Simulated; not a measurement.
## Interface layers in NbN/Be2C/NbN

What does a monolayer at the interface do to tunnelling in NbN/Be2C/NbN? Both electrodes are NbN rock salt(111); the barrier is Be2C fluorite(111) (whole trilayers). In the first transport cell, after relaxation, the nearest pair of electrode and barrier is Nb–Be at 2.69 Å, at a slant, at the lower face and Nb–Be at 2.69 Å, at a slant, at the upper one. Added layers are forced onto the same net, whatever their own spacing. All share a net of side 3.062 Å, which strains the lower electrode by -2.0 % and the barrier by +0.0 %, against typed lattice constants near PBE's. The first steps treat the bulk electrodes alone.

Main program and level: unnamed code; PBE DFT, plane waves, PAW files, in the first sound run; inputs show where later runs differ.

**1. Starting point**

It takes space group R-3m (No. 166, trigonal). The conventional cell has a = 3.062 Å, b = 3.062 Å, c = 7.764 Å, α = 90.00°, β = 90.00°, γ = 120.00°. Nb has 6 N at 2.19 Å nearest. N has 6 Nb at 2.19 Å nearest. Farther neighbours and most contacts between anions are not listed.

**2. Layer spacing of the electrode**

The electrode is held to the junction's net and relaxed along the normal; its spacing is used for the ideal lead layers.

input.yaml reads:

```yaml
crystal:
  lattice:
    - [3.062, 0.0, 0.0]
    - [-1.531, 2.6517697864, 0.0]
    - [0.0, 0.0, 7.7643934534]
  atoms:
    - { symbol: Nb, position: [0.0, 0.0, 0.0] }
    - { symbol: "N", position: [0.3333333333, 0.6666666667, 0.1666666667] }
    - { symbol: Nb, position: [0.6666666667, 0.3333333333, 0.3333333333] }
    - { symbol: "N", position: [0.0, 0.0, 0.5] }
    - { symbol: Nb, position: [0.3333333333, 0.6666666667, 0.6666666667] }
    - { symbol: "N", position: [0.6666666667, 0.3333333333, 0.8333333333] }
kpoints:
  mp_grid: { grid: [12, 12, 4] }
scf:
  occupations: { method: fermi_dirac, width: 0.1 }
  max_iter: 150
hamiltonian:
  xc: pbe
relax:
  f_tol: 0.01
  max_steps: 40
  cell: { fix: [a, b, angles] }
```

Launch:

```sh
$ dft run input.yaml --threads 4 --pin off --max-ram 10240MiB --backend cpu --events-out ev --progress --plain --runs-dir out
```

Numbers of over 12 decimals in the logs are rounded to 6 here.

Log:

```text
Engine: dft, aarch64-unknown-linux-gnu
Pseudopotentials: kind: paw
Pseudopotential: Nb, paw, valence charge 13, recommended cutoff 420 eV (normal), Nb.paw
Pseudopotential: N, paw, valence charge 5, recommended cutoff 420 eV (normal), N.paw
Functional definition: PBE
  parameter kappa = 0.804
  parameter beta = 0.066725
  exchange = pbe_x(kappa = kappa, mu = beta*pi^2/3)
  correlation = pbe_c(beta = beta)
Crystal: 6 atoms, lattice volume = 63.045 Å³
Basis set: ecut = 420 eV, 1225 PW (Γ), exchange–correlation on 48×48×108 points (8 copies of the dense FFT grid, shifted against one another)
Bands: 33, of which v1, the nominal top of the filled ones, is band 27 counted from 1 (26 counted from 0)
Symmetry: 36 space group operations
Space group: R-3m (ITA 166), of the structure as read, at distance tolerance 4.0e-5 Å
k-points: 69 of 576
Non-local potential: Nb, projectors of the file, l = 0: 3, l = 1: 2, l = 2: 2, l = 3: 1
Non-local potential: N, projectors of the file, l = 0: 2, l = 1: 2, l = 2: 1
PAW form: soft (Blöchl's): semilocal exchange-correlation on the pseudo side does not see the compensation charge
PAW one-centre angular grid: Nb, 590 points (default); XC on 64 Gauss nodes
PAW one-centre angular grid: N, 110 points (default); XC on 64 Gauss nodes
Initial density: superposition of atomic densities (neutral atoms: chi_scale 0, normalization atom), corrected by the library's trained network
Initial wavefunctions: pseudopotential atomic-orbital guess
Functional: x = pbe(κ = 0.804, μ = 0.219515), c = pbe(β = 0.066725)
SCF iter   1: F=—  HF=-14814.597415 eV  |F-HF|=—  |Δ(HF+E_count)|=         —  Δρ=2.06e-3  dr2=1.05e-3  ethr=1.77e-3  ⟨swp⟩=5.2  Hψ=19942  notcnv=0  defer=20
automatic band count: the SCF goes on with 39 bands, as 33 were too few: the levels above may hold too much charge
preconditioner: auto → Kerker (q_TF=auto, 2.659 Å⁻¹)  [metal: Δε(μ)=0.007 eV  Ē_g=10.243 eV  σ=0.100 eV  W_gap=0.02  n_scr=24 (ndim 8)  ℏωp=25.6 eV  f_vac=0.000  D(μ)=3.09/eV (n_scr^D=36)]
SCF iter   2: F=—  HF=-14814.596950 eV  |F-HF|=—  |Δ(HF+E_count)|=   4.65e-4  Δρ=1.30e-3  dr2=5.67e-4  ethr=1.94e-6  ⟨swp⟩=2.0  Hψ=4762  notcnv=0  defer=20
SCF iter   3: F=—  HF=-14814.597203 eV  |F-HF|=—  |Δ(HF+E_count)|=   2.53e-4  Δρ=3.22e-4  dr2=5.39e-5  ethr=1.05e-6  ⟨swp⟩=2.0  Hψ=3529  notcnv=0  defer=20
SCF iter   4: F=—  HF=-14814.597223 eV  |F-HF|=—  |Δ(HF+E_count)|=   2.05e-5  Δρ=1.12e-4  dr2=7.36e-6  ethr=9.98e-8  ⟨swp⟩=2.2  Hψ=3045  notcnv=0  defer=20
SCF iter   5: F=—  HF=-14814.597223 eV  |F-HF|=—  |Δ(HF+E_count)|=   5.98e-7  Δρ=1.49e-5  dr2=1.13e-7  ethr=1.36e-8  ⟨swp⟩=2.0  Hψ=3406  notcnv=0  defer=20
SCF iter   6: F=-14814.597223 eV  HF=-14814.597223 eV  |F-HF|=3.44e-10  |Δ(HF+E_count)|=   1.79e-8  Δρ=2.51e-6  dr2=2.72e-9  ethr=1.85e-10  ⟨swp⟩=4.0  Hψ=7185  notcnv=0
SCF 1 converged in 6 iterations: F = -14814.597223 eV  dr2 = 2.72e-9
  greatest PAW one-centre occupation: 0.998 electrons in one spin orbital (limit 2), on the Nb atom at site 4 (counted from 0), in its partial waves of l = 0
relax step   1: F+E_penalty+E_count = -14814.59722289 eV  Δ(F+E_penalty+E_count) = +0.000e0 eV  max|allowed force component| = 1.144e-26 eV/Å  Δτ_max = 0.0000 Å  P = +9.283 GPa  Ω = 63.045 Å³  fix = [a, b, alpha, beta, gamma]  reactions: a +11.384, b +11.384 GPa  (6 SCF iters, dr2 threshold 1.00e-7 eV, accepted)
Crystal: 6 atoms, lattice volume = 63.948 Å³
Basis set: ecut = 420 eV, 1239 PW (Γ), exchange–correlation on 48×48×108 points (8 copies of the dense FFT grid, shifted against one another)
Bands: 39, of which v1, the nominal top of the filled ones, is band 27 counted from 1 (26 counted from 0)
Initial density: handed on by an earlier stage of this run
Initial wavefunctions: those handed on with the density
iter 1 solved again at ethr=1.55e-5 eV; its pass at ethr=3.10e-3 eV (dr2=8.37e-3 eV) is discarded
SCF iter   1: F=—  HF=-14814.608217 eV  |F-HF|=—  |Δ(HF+E_count)|=         —  Δρ=3.58e-3  dr2=8.80e-3  ethr=1.55e-5  ⟨swp⟩=1.8  Hψ=12033  notcnv=0
preconditioner: auto → Kerker (q_TF=auto, 2.652 Å⁻¹)  [metal: Δε(μ)=0.012 eV  Ē_g=10.081 eV  σ=0.100 eV  W_gap=0.03  n_scr=24 (ndim 8)  ℏωp=25.4 eV  f_vac=0.000  D(μ)=3.24/eV (n_scr^D=36)]
SCF iter   2: F=—  HF=-14814.606723 eV  |F-HF|=—  |Δ(HF+E_count)|=   1.49e-3  Δρ=1.72e-3  dr2=2.24e-3  ethr=1.55e-5  ⟨swp⟩=1.3  Hψ=2717  notcnv=0
SCF iter   3: F=—  HF=-14814.606185 eV  |F-HF|=—  |Δ(HF+E_count)|=   5.38e-4  Δρ=2.99e-4  dr2=6.26e-5  ethr=4.15e-6  ⟨swp⟩=2.2  Hψ=3233  notcnv=0
SCF iter   4: F=—  HF=-14814.606186 eV  |F-HF|=—  |Δ(HF+E_count)|=   5.99e-7  Δρ=5.45e-5  dr2=1.38e-6  ethr=1.16e-7  ⟨swp⟩=2.1  Hψ=3531  notcnv=0
iter 5 did not close the SCF: its close was put off for the readings that it lacked (scf_convergence_deferred on its scf_iter line)
SCF iter   5: F=-14814.606186 eV  HF=-14814.606186 eV  |F-HF|=2.67e-9  |Δ(HF+E_count)|=   8.32e-8  Δρ=8.82e-6  dr2=3.60e-8  ethr=2.56e-9  ⟨swp⟩=2.0  Hψ=3488  notcnv=0
SCF iter   6: F=-14814.606186 eV  HF=-14814.606186 eV  |F-HF|=1.71e-10  |Δ(HF+E_count)|=   1.63e-9  Δρ=1.37e-6  dr2=9.94e-10  ethr=6.66e-11  ⟨swp⟩=1.5  Hψ=7492  notcnv=0
SCF 2 converged in 6 iterations: F = -14814.606186 eV  dr2 = 9.94e-10
relax step   2: F+E_penalty+E_count = -14814.60618571 eV  Δ(F+E_penalty+E_count) = -8.963e-3 eV  max|allowed force component| = 3.118e-26 eV/Å  Δτ_max = 0.0000 Å  P = +4.482 GPa  Ω = 63.948 Å³  energy of the carried Pulay correction = -2.411e-3 eV  fix = [a, b, alpha, beta, gamma]  reactions: a +7.207, b +7.207 GPa  (6 SCF iters, dr2 threshold 6.00e-7 eV, accepted)
Crystal: 6 atoms, lattice volume = 63.803 Å³
iter 1 solved again at ethr=4.28e-7 eV; its pass at ethr=3.10e-3 eV (dr2=2.31e-4 eV) is discarded
SCF iter   1: F=—  HF=-14814.607053 eV  |F-HF|=—  |Δ(HF+E_count)|=         —  Δρ=5.60e-4  dr2=2.14e-4  ethr=4.28e-7  ⟨swp⟩=2.1  Hψ=10776  notcnv=0
preconditioner: auto → Kerker (q_TF=auto, 2.653 Å⁻¹)  [metal: Δε(μ)=0.019 eV  Ē_g=10.114 eV  σ=0.100 eV  W_gap=0.05  n_scr=24 (ndim 8)  ℏωp=25.5 eV  f_vac=0.000  D(μ)=3.22/eV (n_scr^D=36)]
SCF iter   2: F=—  HF=-14814.607034 eV  |F-HF|=—  |Δ(HF+E_count)|=   1.94e-5  Δρ=2.60e-4  dr2=5.12e-5  ethr=3.96e-7  ⟨swp⟩=1.4  Hψ=2725  notcnv=0
SCF iter   3: F=—  HF=-14814.607021 eV  |F-HF|=—  |Δ(HF+E_count)|=   1.31e-5  Δρ=5.31e-5  dr2=2.23e-6  ethr=9.48e-8  ⟨swp⟩=2.0  Hψ=2983  notcnv=0
iter 4 did not close the SCF: its close was put off for the readings that it lacked (scf_convergence_deferred on its scf_iter line)
SCF iter   4: F=-14814.607020 eV  HF=-14814.607020 eV  |F-HF|=4.42e-8  |Δ(HF+E_count)|=   6.27e-7  Δρ=1.21e-5  dr2=6.73e-8  ethr=4.14e-9  ⟨swp⟩=2.0  Hψ=3022  notcnv=0
iter 5 did not close the SCF: its close was put off for the readings that it lacked (scf_convergence_deferred on its scf_iter line)
SCF iter   5: F=-14814.607020 eV  HF=-14814.607020 eV  |F-HF|=2.89e-10  |Δ(HF+E_count)|=   1.25e-8  Δρ=1.68e-6  dr2=1.41e-9  ethr=1.25e-10  ⟨swp⟩=2.0  Hψ=3643  notcnv=0
SCF iter   6: F=-14814.607020 eV  HF=-14814.607020 eV  |F-HF|=5.46e-12  |Δ(HF+E_count)|=  1.13e-10  Δρ=2.90e-7  dr2=3.49e-11  ethr=2.62e-12  ⟨swp⟩=1.0  Hψ=7159  notcnv=0
SCF 3 converged in 6 iterations: F = -14814.607020 eV  dr2 = 3.49e-11
relax step   3: F+E_penalty+E_count = -14814.60701995 eV  Δ(F+E_penalty+E_count) = -8.342e-4 eV  max|allowed force component| = 4.595e-27 eV/Å  Δτ_max = 0.0000 Å  P = +5.227 GPa  Ω = 63.803 Å³  energy of the carried Pulay correction = -2.028e-3 eV  fix = [a, b, alpha, beta, gamma]  reactions: a +7.855, b +7.855 GPa  (6 SCF iters, dr2 threshold 6.00e-7 eV, accepted)
[...]
relax step   4: F+E_penalty+E_count = -14814.60929417 eV  Δ(F+E_penalty+E_count) = -2.274e-3 eV  max|allowed force component| = 8.178e-28 eV/Å  Δτ_max = 0.0000 Å  P = +5.278 GPa  Ω = 63.803 Å³  fix = [a, b, alpha, beta, gamma]  reactions: a +7.883, b +7.883 GPa  stress off target by 6.88e-2 GPa on what of the cell is left free  SCF on the basis re-selected at this cell (its energy is not comparable with the rows above)  (8 SCF iters)
[...]
relax step   5: F+E_penalty+E_count = -14814.60926834 eV  Δ(F+E_penalty+E_count) = +2.583e-5 eV  max|allowed force component| = 6.189e-27 eV/Å  Δτ_max = 0.0000 Å  P = +5.224 GPa  Ω = 63.814 Å³  energy of the carried Pulay correction = -2.812e-5 eV  fix = [a, b, alpha, beta, gamma]  reactions: a +7.836, b +7.836 GPa  (6 SCF iters, dr2 threshold 1.19e-8 eV, accepted)
iter 1 solved again at ethr=1.11e-7 eV; its pass at ethr=3.10e-3 eV (dr2=5.98e-5 eV) is discarded
SCF iter   1: F=—  HF=-14814.609267 eV  |F-HF|=—  |Δ(HF+E_count)|=         —  Δρ=1.21e-6  dr2=3.39e-10  ethr=1.11e-7  ⟨swp⟩=2.8  Hψ=16510  notcnv=0
eigensolver tolerance schedule: the retry pair's looser diagonalisation over-reported the residual by 176464.88 of it (diagonalisation noise at an unbounded share of the residual, at the tolerance the schedule requests for it); recorded, not acted on — ethr = c·dr2/N_el stays at c = 1.0e-1
preconditioner: auto → Kerker (q_TF=auto, 2.653 Å⁻¹)  [metal: Δε(μ)=0.017 eV  Ē_g=10.110 eV  σ=0.100 eV  W_gap=0.04  n_scr=24 (ndim 8)  ℏωp=25.5 eV  f_vac=0.000  D(μ)=3.22/eV (n_scr^D=36)]
SCF iter   2: F=—  HF=-14814.609284 eV  |F-HF|=—  |Δ(HF+E_count)|=   1.72e-5  Δρ=6.10e-7  dr2=1.15e-10  ethr=1.00e-12  ⟨swp⟩=3.6  Hψ=6598  notcnv=0
iter 3 did not close the SCF: its close was put off for the readings that it lacked (scf_convergence_deferred on its scf_iter line)
SCF iter   3: F=-14814.609284 eV  HF=-14814.609284 eV  |F-HF|=7.28e-12  |Δ(HF+E_count)|=  1.82e-11  Δρ=4.20e-7  dr2=5.04e-11  ethr=1.00e-12  ⟨swp⟩=1.0  Hψ=2691  notcnv=0
iter 4 did not close the SCF: its close was put off for the readings that it lacked (scf_convergence_deferred on its scf_iter line)
SCF iter   4: F=-14814.609284 eV  HF=-14814.609284 eV  |F-HF|=0.00e0  |Δ(HF+E_count)|=  2.18e-11  Δρ=4.47e-8  dr2=3.10e-13  ethr=1.00e-12  ⟨swp⟩=1.0  Hψ=2691  notcnv=0
iter 5 did not close the SCF: its close was put off for the readings that it lacked (scf_convergence_deferred on its scf_iter line)
SCF iter   5: F=-14814.609284 eV  HF=-14814.609284 eV  |F-HF|=1.82e-12  |Δ(HF+E_count)|=  3.64e-12  Δρ=1.33e-8  dr2=1.31e-13  ethr=1.00e-12  ⟨swp⟩=1.0  Hψ=2691  notcnv=0
iter 6 did not close the SCF: its close was put off for the readings that it lacked (scf_convergence_deferred on its scf_iter line)
SCF iter   6: F=-14814.609284 eV  HF=-14814.609284 eV  |F-HF|=3.64e-12  |Δ(HF+E_count)|=  3.64e-12  Δρ=4.11e-9  dr2=4.46e-15  ethr=1.00e-12  ⟨swp⟩=1.0  Hψ=2691  notcnv=0
SCF iter   7: F=-14814.609284 eV  HF=-14814.609284 eV  |F-HF|=1.82e-12  |Δ(HF+E_count)|=  1.82e-12  Δρ=3.54e-9  dr2=6.63e-15  ethr=1.00e-12  ⟨swp⟩=1.6  Hψ=5727  notcnv=0
SCF 6 converged in 7 iterations: F = -14814.609284 eV  dr2 = 6.63e-15
relax step   6: F+E_penalty+E_count = -14814.60928446 eV  Δ(F+E_penalty+E_count) = -1.612e-5 eV  max|allowed force component| = 6.766e-28 eV/Å  Δτ_max = 0.0000 Å  P = +5.224 GPa  Ω = 63.814 Å³  fix = [a, b, alpha, beta, gamma]  reactions: a +7.836, b +7.836 GPa  stress off target by 1.16e-3 GPa on what of the cell is left free  SCF on the basis re-selected at this cell (its energy is not comparable with the rows above)  (7 SCF iters)
basis re-selected at this cell: Δ(F+E_penalty+E_count) = -1.612e-5 eV, ΔP = +0.000 GPa vs the last step (what re-selecting the basis moved, of the pressure what is left beyond the Pulay correction that the steps carried, after the strain that the cell walked since its last selection, with what the two solves' SCF thresholds leave and, on support functions, any second-order correction that the steps lacked; it is no m [...]
SCF converged after 7 iterations
Free energy (F): -14814.609284 eV
Harris-Foulkes:  -14814.609284 eV  (|F-HF|=1.82e-12)
Internal energy: -14814.505950 eV  (E = F + TS)
E sigma→0 (E₀):  -14814.557617 eV
Entropy (-TS):   -0.103335 eV (-17.222 meV/atom)
Fermi energy:    20.488229 eV
--- Per-component energies (eV) ---
  E_band       = -33.229184
  E_kinetic    = 1586.392046
  E_local      = -2173.804125  (includes V_loc(G=0)·N_el)
  E_nonlocal   = 491.444549
  E_hartree    = 657.599361
  E_xc         = -711.961643
  E_vxc        = -875.201497  (∫ρ·V_xc dr)
  E_paw        = -9600.282448  (= ΣΔE_a)
  E_vpaw       = -377.259171  (= ΣTr[D̂ρ^β])
  E_aug_tail   = 0.000291  (compensation charges beyond the density's cutoff)
  E_ewald      = -5063.893980
  E_smearing   = -0.103335  (= −TS)
  E_closure    = 0.000000  (closes the sum)
  Σ components = -14814.609284   (vs F -14814.609284, Δ=0.00e0)
--- Forces (eV/Å), atoms counted from 1 ---
  atom   1  Nb     0.00000000     0.00000000     0.00000000
  atom   2  N     -0.00000000     0.00000000     0.00000000
  atom   3  Nb    -0.00000000    -0.00000000     0.00000000
  atom   4  N     -0.00000000     0.00000000     0.00000000
  atom   5  Nb     0.00000000    -0.00000000     0.00000000
  atom   6  N      0.00000000    -0.00000000     0.00000000
  max |Σ_I F_I| component: 6.43e-28 eV/Å
--- Stress (GPa, compression-positive) ---
        7.835740       0.000000       0.000000
       -0.000000       7.835740       0.000000
        0.000000       0.000000       0.001164
  P = ⅓ Tr σ = 5.2242 GPa (52.242 kbar)
--- Relaxed structure (4 steps of the walk, 4 accepted, 2 SCFs on fresh bases) ---
  F+E_penalty+E_count = -14814.60928446 eV   max|allowed force component| = 6.766e-28 eV/Å   (the final SCF, on the basis selected at the relaxed cell)
  cell:  # Å, volume = 63.8137 Å³
    - [3.062000, 0, 0]
    - [-1.531000, 2.651770, 0]
    - [0, 0, 7.859102]
  atoms:
    - { symbol: Nb, position: [0, 0, 0] }
    - { symbol: N, position: [0.333333, 0.666667, 0.166667] }
    - { symbol: Nb, position: [0.666667, 0.333333, 0.333333] }
    - { symbol: N, position: [0, 0, 0.5] }
    - { symbol: Nb, position: [0.333333, 0.666667, 0.666667] }
    - { symbol: N, position: [0.666667, 0.333333, 0.833333] }
```

Elapsed: 12 s, on 4 threads of Arm Neoverse V1, shared host; peak memory 0.53 GiB.

The steps of the relaxation:

| step | energy less that of the first step (eV) | largest force component (eV/Å) | pressure (GPa) | volume (Å³) |
| --- | --- | --- | --- | --- |
| 1 | 0.0000 | 0.0000 | 9.28 | 63.04 |
| 2 | -0.0090 | 0.0000 | 4.48 | 63.95 |
| 3 | -0.0098 | 0.0000 | 5.23 | 63.80 |
| 4* | -0.0121 | 0.0000 | 5.28 | 63.80 |
| 5 | -0.0120 | 0.0000 | 5.22 | 63.81 |
| 6* | -0.0121 | 0.0000 | 5.22 | 63.81 |

Relaxation steps marked * repeat the geometry before them on a plane-wave basis chosen anew for their cell, so energy and pressure can jump there.

Forces are held to the 36 operations that the run works with; a distortion that breaks them can't arise in this run.

| conventional cell, symmetrised | before | after | change |
| --- | --- | --- | --- |
| a (Å) | 3.062 | 3.062 | +0.0 % |
| b (Å) | 3.062 | 3.062 | +0.0 % |
| c (Å) | 7.764 | 7.859 | +1.2 % |
| volume (Å³/atom) | 10.51 | 10.64 | +1.2 % |

The relaxed structure:

```cif
data_structure
_symmetry_space_group_name_H-M 'P 1'
_symmetry_Int_Tables_number 1
_cell_length_a 3.0620
_cell_length_b 3.0620
_cell_length_c 7.8591
_cell_angle_alpha 90.000
_cell_angle_beta 90.000
_cell_angle_gamma 120.000
_cell_volume 63.81
loop_
_atom_site_label
_atom_site_type_symbol
_atom_site_fract_x
_atom_site_fract_y
_atom_site_fract_z
_atom_site_occupancy
Nb1 Nb 0.00000 0.00000 0.00000 1
N2 N 0.33333 0.66667 0.16667 1
Nb3 Nb 0.66667 0.33333 0.33333 1
N4 N 0.00000 0.00000 0.50000 1
Nb5 Nb 0.33333 0.66667 0.66667 1
N6 N 0.66667 0.33333 0.83333 1
```

This step gave:

- free energy: -14814.6093 eV
- Fermi energy: 20.49 eV
- pressure: 5.224 GPa

(Part 1 of 6 ends here.)

[Logs are printed without paths, hosts, clocks, repeated set-up lines and the standing remarks that a program may print on its own settings, such as how far it seeks lower states.]

[Hosts, paths, dates, database ids (printed as entryN), source tags and the programs' standing remarks are cut or masked in the printed files.]
